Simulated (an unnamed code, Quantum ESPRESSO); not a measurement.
# Ti (Im-3m): electron–phonon coupling with Quantum ESPRESSO

Aim: mode couplings and λ of Ti (Im-3m) by double-delta sums in Quantum ESPRESSO.

Program: the unnamed code and Quantum ESPRESSO 7.5. Level of theory: DFT PBEsol, scalar-relativistic, plane waves, PAW, in the first sound run; inputs show where later runs differ. Results are calculated unless marked as measured.

This is not the structure that Ti takes at ambient pressure and room temperature (hexagonal, No. 194); it is a model or a phase of other conditions.

## (1) Starting point

The structure is cubic, space group Im-3m (No. 229). The conventional cell has a = 3.282 Å, b = 3.282 Å, c = 3.282 Å, α = 90.00°, β = 90.00°, γ = 90.00°. Ti has 8 Ti at 2.84 Å nearest.

## (2) Relaxing cell and atoms

Lattice constant and positions set the bands and the force constants, so the cell is relaxed first.

input.yaml

```yaml
crystal:
  lattice:
    - [-1.641, 1.641, 1.641]
    - [1.641, -1.641, 1.641]
    - [1.641, 1.641, -1.641]
  atoms:
    - { symbol: Ti, position: [0.0, 0.0, 0.0] }
kpoints:
  mp_grid: { grid: [12, 12, 12] }
hamiltonian:
  xc: pbesol
scf:
  occupations: { method: gaussian, width: 0.1 }
output:
  forces: true
  stress: true
  eigenvalues: true
relax:
  adjacent_minimum: "off"
  f_tol: 0.005
  max_steps: 80
  cell: { stress_tol: 0.05 }
```

Launch:

```sh
$ dft run input.yaml --threads 4 --pin off --max-ram 8192MiB --backend cpu --events-out ev --progress --plain --runs-dir out
```

Numbers of over 12 decimals in the logs are rounded to 6 here.

The program printed:

```text
[the first part of the log is left out]
  E_nonlocal   = 9.837566
  E_hartree    = 324.442001
  E_xc         = -97.000245
  E_vxc        = -121.909921  (∫ρ·V_xc dr)
  E_paw        = -1022.858441  (= ΣΔE_a)
  E_vpaw       = -171.118211  (= ΣTr[D̂ρ^β])
  E_aug_tail   = 0.000118  (compensation charges beyond the density's cutoff)
  E_ewald      = -1176.152190
  E_core_change = 0.139384  (= ΣΔE_core)
  E_smearing   = -0.009667  (= −TS)
  E_closure    = 0.000000  (closes the sum)
  Σ components = -2473.799517   (vs F -2473.799517, Δ=0.00e0)
--- Forces (eV/Å), atoms counted from 1 ---
  atom   1  Ti    -0.00000000     0.00000000     0.00000000
  max |Σ_I F_I| component: 4.01e-32 eV/Å
--- Stress (GPa, compression-positive) ---
        0.008802       0.000000       0.000000
        0.000000       0.008802      -0.000000
        0.000000      -0.000000       0.008802
  P = ⅓ Tr σ = 0.0088 GPa (0.088 kbar)
--- Band table (eV; the first three rows and the last of 72) ---
  k-point 0: bands = ["-42.3438", "-18.2464", "-18.2464", "-18.2464", "7.7725", "14.8410", "14.8410", "14.8410", "16.7345", "16.7345"]
  k-point 1: bands = ["-42.3328", "-18.3031", "-18.2636", "-18.2468", "8.0205", "14.7246", "14.8048", "15.0269", "16.6025", "16.7417"]
  k-point 2: bands = ["-42.3027", "-18.4560", "-18.3103", "-18.2479", "8.7202", "14.4210", "14.6166", "15.5603", "16.4074", "16.7732"]
  k-point 71: bands = ["-42.0628", "-18.7968", "-18.7968", "-18.7968", "11.5192", "11.5192", "18.0190", "18.0190", "18.0190", "22.5643"]
--- Relaxed structure (5 steps of the walk, 5 accepted, 1 SCFs on fresh bases) ---
  F+E_penalty+E_count = -2473.79951667 eV   max|allowed force component| = 0.000e0 eV/Å   (the final SCF, on the basis selected at the relaxed cell)
  cell:  # Å, volume = 16.5068 Å³
    - [-1.603986, 1.603986, 1.603986]
    - [1.603986, -1.603986, 1.603986]
    - [1.603986, 1.603986, -1.603986]
  atoms:
    - { symbol: Ti, position: [0.0, 0.0, 0.0] }
```

The job ended after 1.5 s (4 threads of Arm Neoverse V2, shared host; peak memory 0.28 GiB; 4.6 s of CPU time).

Relaxation path:

| step | energy less that of the first step (eV) | largest force component (eV/Å) | pressure (GPa) | volume (Å³) |
| --- | --- | --- | --- | --- |
| 1 | 0.0000 | 0.0000 | -6.89 | 17.68 |
| 2 | -0.0038 | 0.0000 | 7.86 | 15.53 |
| 3 | -0.0264 | 0.0000 | -0.67 | 16.60 |
| 4 | -0.0266 | 0.0000 | -0.05 | 16.51 |
| 5 | -0.0267 | 0.0000 | 0.00 | 16.51 |
| 6 | -0.0266 | 0.0000 | 0.01 | 16.51 |

The log counts 1 steps on a newly chosen plane-wave basis, not all of them marked here; energy and pressure can jump at such steps.

| conventional cell, symmetrised | before | after | change |
| --- | --- | --- | --- |
| a (Å) | 3.282 | 3.208 | -2.3 % |
| b (Å) | 3.282 | 3.208 | -2.3 % |
| c (Å) | 3.282 | 3.208 | -2.3 % |
| volume (Å³/atom) | 17.68 | 16.51 | -6.6 % |

The relaxed structure:

```cif
data_structure
_symmetry_space_group_name_H-M 'P 1'
_symmetry_Int_Tables_number 1
_cell_length_a 2.7782
_cell_length_b 2.7782
_cell_length_c 2.7782
_cell_angle_alpha 109.471
_cell_angle_beta 109.471
_cell_angle_gamma 109.471
_cell_volume 16.51
loop_
_atom_site_label
_atom_site_type_symbol
_atom_site_fract_x
_atom_site_fract_y
_atom_site_fract_z
_atom_site_occupancy
Ti1 Ti 0.00000 0.00000 0.00000 1
```

Numbers from this step:

* pressure: 0.008802 GPa
* volume per atom: 16.51 Å³
* metallic on mesh: yes
* gap on the k-mesh: 0 eV

The largest force is now zero by symmetry and the largest stress component 0.0088 GPa.

## (3) Ground state with pw.x

ph.x needs a tightly converged ground state on the same k mesh; the cell is that of the step before.

This step: DFT PBEsol, scalar-relativistic, plane waves, GBRV ultrasoft pseudopotentials (Quantum ESPRESSO 7.5).

pw.in

```
&control
   calculation = 'scf'
   prefix = 'x'
   outdir = './tmp'
   pseudo_dir = './pseudo'
   tprnfor = .true.
   tstress = .true.
/
&system
   ibrav = 0
   nat = 1
   ntyp = 1
   ecutwfc = 45.0
   ecutrho = 360.0
   occupations = 'smearing'
   smearing = 'fd'
   degauss = 0.00734986
   nbnd = 13
/
&electrons
   conv_thr = 1.0d-11
   mixing_beta = 0.5
/
ATOMIC_SPECIES
 Ti     47.8670  Ti.upf
CELL_PARAMETERS angstrom
    -1.603986449    1.603986449    1.603986449
     1.603986449   -1.603986449    1.603986449
     1.603986449    1.603986449   -1.603986449
ATOMIC_POSITIONS crystal
 Ti     0.000000000   0.000000000   0.000000000
K_POINTS automatic
 10 10 10 0 0 0
```

Launch:

```sh
$ OMP_NUM_THREADS=1 mpirun -n 4 pw.x -nk 4 -in pw.in > pw.x.log
```

The program printed:

```text
Program PWSCF v.7.5

     This program is part of the open-source Quantum ESPRESSO suite
     for quantum simulation of materials; please cite
         "P. Giannozzi et al., J. Phys.:Condens. Matter 21 395502 (2009);
         "P. Giannozzi et al., J. Phys.:Condens. Matter 29 465901 (2017);
         "P. Giannozzi et al., J. Chem. Phys. 152 154105 (2020);
     in publications or presentations arising from this work. More details at

     Message from routine setup:
     using ibrav=0 with symmetry is DISCOURAGED, use correct ibrav instead

     G-vector sticks info
     --------------------
     sticks:   dense  smooth     PW     G-vecs:    dense   smooth      PW
     Sum         739     375    151                12839     4537    1157

     Using Slab Decomposition

     bravais-lattice index     =            0
     lattice parameter (alat)  =       5.2500  a.u.
     unit-cell volume          =     111.3932 (a.u.)^3
     number of atoms/cell      =            1
     number of atomic types    =            1
     number of electrons       =        12.00
     number of Kohn-Sham states=           13
     kinetic-energy cutoff     =      45.0000  Ry
     charge density cutoff     =     360.0000  Ry
     scf convergence threshold =      1.0E-11
     mixing beta               =       0.5000
     number of iterations used =            8  plain     mixing
     Exchange-correlation= SLA  PW   PSX  PSC
                           (   1   4  10   8   0   0   0)

     celldm(1)=   5.250011  celldm(2)=   0.000000  celldm(3)=   0.000000
     celldm(4)=   0.000000  celldm(5)=   0.000000  celldm(6)=   0.000000

     crystal axes: (cart. coord. in units of alat)
               a(1) = (  -0.577350   0.577350   0.577350 )
               a(2) = (   0.577350  -0.577350   0.577350 )
               a(3) = (   0.577350   0.577350  -0.577350 )

     reciprocal axes: (cart. coord. in units 2 pi/alat)
               b(1) = ( -0.000000  0.866025  0.866025 )
               b(2) = (  0.866025 -0.000000  0.866025 )
               b(3) = (  0.866025  0.866025  0.000000 )

     PseudoPot. # 1 for Ti read from file:
     ./pseudo/Ti.upf
     Pseudo is Ultrasoft + core correction, Zval = 12.0
     Using radial grid of  851 points,  6 beta functions with:
                l(1) =   0
                l(2) =   0
                l(3) =   1
                l(4) =   1
                l(5) =   2
                l(6) =   2
     Q(r) pseudized with  6 coefficients,  rinner =    1.000   1.000   1.000
                                                       1.000   1.000

     atomic species   valence    mass     pseudopotential
     Ti               12.00    47.86700     Ti( 1.00)

     48 Sym. Ops., with inversion, found

   Cartesian axes

     site n.     atom                  positions (alat units)
         1        Ti     tau(   1) = (   0.0000000   0.0000000   0.0000000  )

     number of k points=    47  Fermi-Dirac smearing, width (Ry)=  0.0073
                       cart. coord. in units 2pi/alat
        k(    1) = (   0.0000000   0.0000000   0.0000000), wk =   0.0020000
        k(    2) = (   0.0866025   0.0866025   0.0000000), wk =   0.0240000
        k(    3) = (   0.1732051   0.1732051   0.0000000), wk =   0.0240000
        k(    4) = (   0.2598076   0.2598076   0.0000000), wk =   0.0240000
        k(    5) = (   0.3464102   0.3464102   0.0000000), wk =   0.0240000
        k(    6) = (  -0.4330127  -0.4330127   0.0000000), wk =   0.0120000
        k(    7) = (   0.1732051   0.0866025   0.0866025), wk =   0.0480000
        k(    8) = (   0.2598076   0.1732051   0.0866025), wk =   0.0960000
        k(    9) = (   0.3464102   0.2598076   0.0866025), wk =   0.0960000
        k(   10) = (   0.4330127   0.3464102   0.0866025), wk =   0.0960000
        k(   11) = (   0.3464102   0.1732051   0.1732051), wk =   0.0480000
        k(   12) = (   0.4330127   0.2598076   0.1732051), wk =   0.0960000
        k(   13) = (   0.5196152   0.3464102   0.1732051), wk =   0.0480000
        k(   14) = (   0.5196152   0.2598076   0.2598076), wk =   0.0480000
        k(   15) = (   0.1732051   0.1732051   0.1732051), wk =   0.0160000
        k(   16) = (   0.2598076   0.2598076   0.1732051), wk =   0.0480000
[...]
k(   40) = (  -0.6928203  -0.1732051  -0.1732051), wk =   0.0160000
        k(   41) = (  -0.0000000  -0.0000000   0.5196152), wk =   0.0120000
        k(   42) = (   0.0000000  -0.0866025   0.6062178), wk =   0.0480000
        k(   43) = (  -0.8660254  -0.1732051  -0.1732051), wk =   0.0240000
        k(   44) = (  -0.7794229  -0.0866025  -0.1732051), wk =   0.0480000
        k(   45) = (   0.0000000   0.0000000   0.6928203), wk =   0.0120000
        k(   46) = (  -0.8660254  -0.0866025  -0.0866025), wk =   0.0240000
        k(   47) = (  -0.8660254  -0.8660254  -0.8660254), wk =   0.0020000

     Dense  grid:    12839 G-vectors     FFT dimensions: (  32,  32,  32)

     Smooth grid:     4537 G-vectors     FFT dimensions: (  24,  24,  24)

     Check: negative core charge=   -0.000017

     Initial potential from superposition of free atoms

     starting charge      11.0000, renormalised to      12.0000

     negative rho (up, down):  7.606E-04 0.000E+00
     Starting wfcs are   10 randomized atomic wfcs +    3 random wfcs

     Self-consistent Calculation

     iteration #  1     ecut=    45.00 Ry     beta= 0.50
     Davidson diagonalization with overlap
     ethr =  1.00E-02,  avg # of iterations =  4.7

     negative rho (up, down):  7.825E-04 0.000E+00

     total energy              =    -118.96151778 Ry
     estimated scf accuracy    <       0.66243932 Ry

     iteration #  2     ecut=    45.00 Ry     beta= 0.50
     Davidson diagonalization with overlap
     ethr =  5.52E-03,  avg # of iterations =  2.0

     negative rho (up, down):  6.545E-04 0.000E+00

     total energy              =    -119.13430324 Ry
     estimated scf accuracy    <       0.02720394 Ry

     iteration #  3     ecut=    45.00 Ry     beta= 0.50
     Davidson diagonalization with overlap
     ethr =  2.27E-04,  avg # of iterations =  2.0

     negative rho (up, down):  5.420E-04 0.000E+00

     total energy              =    -119.14016081 Ry
     estimated scf accuracy    <       0.00030583 Ry

     iteration #  4     ecut=    45.00 Ry     beta= 0.50
     Davidson diagonalization with overlap
     ethr =  2.55E-06,  avg # of iterations =  3.7

     negative rho (up, down):  5.403E-04 0.000E+00

     total energy              =    -119.14021210 Ry
     estimated scf accuracy    <       0.00008703 Ry
[...]
negative rho (up, down):  5.368E-04 0.000E+00

     End of self-consistent calculation

          k = 0.0000 0.0000 0.0000 (   555 PWs)   bands (ev):

   -42.3342 -18.2318 -18.2318 -18.2318   7.7928  14.8628  14.8628  14.8628
    16.7570  16.7570  31.6191  31.6191  31.6191

          k = 0.0866 0.0866 0.0000 (   579 PWs)   bands (ev):

   -42.3185 -18.3124 -18.2562 -18.2323   8.1481  14.6976  14.8054  15.1291
    16.5790  16.7678  31.1389  31.5597  31.9705

          k = 0.1732 0.1732 0.0000 (   577 PWs)   bands (ev):

   -42.2773 -18.5197 -18.3199 -18.2339   9.1188  14.2918  14.5064  15.8775
    16.4073  16.8189  29.4585  30.7535  32.8200

          k = 0.2598 0.2598 0.0000 (   573 PWs)   bands (ev):

   -42.2259 -18.7691 -18.3976 -18.2359  10.3482  13.8349  14.1790  16.5392
    16.9307  16.9398  26.8519  29.2591  33.6703

          k = 0.3464 0.3464 0.0000 (   563 PWs)   bands (ev):

   -42.1840 -18.9656 -18.4598 -18.2375  11.1080  13.4946  14.5729  16.7234
    17.0669  17.9700  24.3497  28.0360  31.6876

          k =-0.4330-0.4330 0.0000 (   566 PWs)   bands (ev):

   -42.1679 -19.0395 -18.4833 -18.2382  11.2442  13.3706  15.1343  16.7546
    17.1316  18.4256  23.2126  27.5783  30.9107

          k = 0.1732 0.0866 0.0866 (   578 PWs)   bands (ev):

   -42.2901 -18.4545 -18.2841 -18.2514   8.8160  14.4733  14.5327  15.6774
    16.3447  16.8537  30.2456  30.9744  32.4487

          k = 0.2598 0.1732 0.0866 (   572 PWs)   bands (ev):

   -42.2437 -18.6684 -18.3616 -18.2607   9.9635  14.0256  14.1388  16.2974
    16.6453  16.9949  28.2665  29.5129  33.0103

          k = 0.3464 0.2598 0.0866 (   568 PWs)   bands (ev):

   -42.1970 -18.8733 -18.4473 -18.2645  11.0584  13.6276  14.0298  16.5246
    17.1137  17.8023  25.5636  28.2276  31.3687

          k = 0.4330 0.3464 0.0866 (   566 PWs)   bands (ev):

   -42.1680 -18.9968 -18.5009 -18.2666  11.4456  13.4180  14.5554  16.6910
    17.2655  18.7067  23.4886  27.4426  30.1865

          k = 0.3464 0.1732 0.1732 (   578 PWs)   bands (ev):

   -42.2020 -18.8149 -18.4469 -18.2947  11.1059  13.5457  13.8894  16.3355
    17.1442  17.8540  27.0388  27.1463  31.4411

          k = 0.4330 0.2598 0.1732 (   565 PWs)   bands (ev):

   -42.1681 -18.9090 -18.5518 -18.3086  11.9269  13.3264  13.8530  16.5749
    17.2235  19.2061  24.4576  26.0911  30.2941

          k = 0.5196 0.3464 0.1732 (   570 PWs)   bands (ev):

   -42.1551 -18.9389 -18.5991 -18.3122  12.0623  13.3656  13.9724  16.6981
    17.2988  20.0730  23.0297  25.6651  29.8934

          k = 0.5196 0.2598 0.2598 (   567 PWs)   bands (ev):

   -42.1502 -18.8577 -18.6978 -18.3286  12.6333  13.1591  13.5746  16.8268
    17.1522  20.9949  23.4185  23.8808  30.1828

          k = 0.1732 0.1732 0.1732 (   570 PWs)   bands (ev):

   -42.2553 -18.6355 -18.2919 -18.2919   9.7239  14.0333  14.0333  16.6467
    16.6804  16.6804  29.2791  29.2791  32.5429

          k = 0.2598 0.2598 0.1732 (   571 PWs)   bands (ev):

   -42.2121 -18.8060 -18.3919 -18.3015  10.9441  13.5988  13.6571  16.7045
    16.9349  17.8496  26.9529  28.1020  30.0449

          k = 0.3464 0.3464 0.1732 (   558 PWs)   bands (ev):

[...]
k = 0.4330 0.4330 0.1732 (   564 PWs)   bands (ev):

[...]
k = 0.0000 0.0000 0.1732 (   579 PWs)   bands (ev):

[...]
k = 0.3464 0.2598 0.2598 (   564 PWs)   bands (ev):

[...]
k = 0.4330 0.3464 0.2598 (   560 PWs)   bands (ev):

[...]
k = 0.0000-0.0866 0.2598 (   576 PWs)   bands (ev):

[...]
k = 0.5196 0.3464 0.3464 (   559 PWs)   bands (ev):

[...]
k =-0.0000-0.1732 0.3464 (   578 PWs)   bands (ev):

[...]
k = 0.0866-0.0866 0.3464 (   575 PWs)   bands (ev):

[...]
k = 0.0000-0.2598 0.4330 (   564 PWs)   bands (ev):

[...]
k = 0.0866-0.1732 0.4330 (   566 PWs)   bands (ev):

[...]
k =-0.8660-0.3464-0.3464 (   562 PWs)   bands (ev):

[...]
k =-0.7794-0.2598-0.3464 (   567 PWs)   bands (ev):

[...]
k =-0.6928-0.1732-0.3464 (   570 PWs)   bands (ev):

[...]
k =-0.6928-0.2598-0.2598 (   570 PWs)   bands (ev):

[...]
k = 0.3464 0.3464 0.3464 (   562 PWs)   bands (ev):

[...]
k = 0.4330 0.4330 0.3464 (   556 PWs)   bands (ev):

[...]
k = 0.0000 0.0000 0.3464 (   575 PWs)   bands (ev):

[...]
k =-0.0000-0.0866 0.4330 (   569 PWs)   bands (ev):

[...]
k = 0.0000-0.1732 0.5196 (   560 PWs)   bands (ev):

[...]
k = 0.0866-0.0866 0.5196 (   572 PWs)   bands (ev):

[...]
k =-0.8660-0.2598-0.2598 (   574 PWs)   bands (ev):

[...]
k =-0.7794-0.1732-0.2598 (   565 PWs)   bands (ev):

[...]
k =-0.6928-0.1732-0.1732 (   565 PWs)   bands (ev):

   -42.1061 -18.8085 -18.8085 -18.4737  12.5337  12.5337  14.3970  17.2180
    17.2180  22.5278  22.5278  23.5503  31.6846

          k =-0.0000-0.0000 0.5196 (   562 PWs)   bands (ev):

   -42.1393 -18.7313 -18.5843 -18.5843  11.8485  13.0608  15.6304  15.6304
    16.8349  18.1932  27.7035  27.7035  29.5031

          k = 0.0000-0.0866 0.6062 (   561 PWs)   bands (ev):

   -42.1058 -18.8232 -18.6541 -18.6054  12.1060  12.4731  15.8152  16.0724
    17.6540  19.4313  25.0005  26.1252  29.2979

          k =-0.8660-0.1732-0.1732 (   562 PWs)   bands (ev):

   -42.0930 -18.8721 -18.6805 -18.5990  12.1058  12.3188  15.7981  16.1685
    18.1721  21.0497  22.8537  25.4309  29.2644

          k =-0.7794-0.0866-0.1732 (   560 PWs)   bands (ev):

   -42.0841 -18.8262 -18.7494 -18.6203  12.0619  12.0917  15.8602  17.0511
    17.8156  21.2553  23.7893  23.9301  29.9731

          k = 0.0000 0.0000 0.6928 (   570 PWs)   bands (ev):

   -42.0757 -18.7824 -18.7266 -18.7266  11.8600  11.9399  16.9804  16.9804
    17.6946  20.5497  24.3590  24.3590  29.2939

          k =-0.8660-0.0866-0.0866 (   568 PWs)   bands (ev):

   -42.0642 -18.8070 -18.7541 -18.7319  11.7301  11.7403  17.2388  17.3696
    18.0779  22.1597  22.6805  23.5357  29.4079

          k =-0.8660-0.8660-0.8660 (   586 PWs)   bands (ev):

   -42.0531 -18.7820 -18.7820 -18.7820  11.5420  11.5420  18.0423  18.0423
    18.0423  22.5914  22.5914  22.5914  29.3172

     the Fermi energy is    13.8250 ev

!    total energy              =    -119.14022294 Ry
     estimated scf accuracy    <          5.2E-14 Ry
     smearing contrib. (-TS)   =      -0.00522756 Ry
     internal energy E=F+TS    =    -119.13499538 Ry

     The total energy is F=E-TS. E is the sum of the following terms:
     one-electron contribution =     -38.31755938 Ry
     hartree contribution      =      23.53859961 Ry
     xc contribution           =     -17.91044415 Ry
     ewald contribution        =     -86.44559146 Ry

     convergence has been achieved in  10 iterations

     negative rho (up, down):  5.368E-04 0.000E+00

     Forces acting on atoms (cartesian axes, Ry/au):

     atom    1 type  1   force =     0.00000000    0.00000000    0.00000000

     Total force =     0.000000     Total SCF correction =     0.000000

     Computing stress (Cartesian axis) and pressure

     negative rho (up, down):  5.368E-04 0.000E+00
          total   stress  (Ry/bohr**3)                   (kbar)     P=        6.22
   0.00004225   0.00000000   0.00000000            6.22        0.00        0.00
   0.00000000   0.00004225   0.00000000            0.00        6.22        0.00
   0.00000000   0.00000000   0.00004225            0.00        0.00        6.22

     Writing all to output data dir ./tmp/x.save/ :
     XML data file, charge density, pseudopotentials, collected wavefunctions

   JOB DONE.
```

Numbers from this step:

| Quantity | Value |
| --- | --- |
| pressure | 0.622 GPa |

With these potentials, mesh and smearing the cell is at 0.62 GPa.

[end of part 1 of 4]

[Logs are printed without paths, hosts, clocks, repeated set-up lines and the standing remarks that a program may print on its own settings, such as how far it seeks lower states.]

[Hosts, paths, dates, database ids (printed as entryN), source tags and the programs' standing remarks are cut or masked in the printed files.]
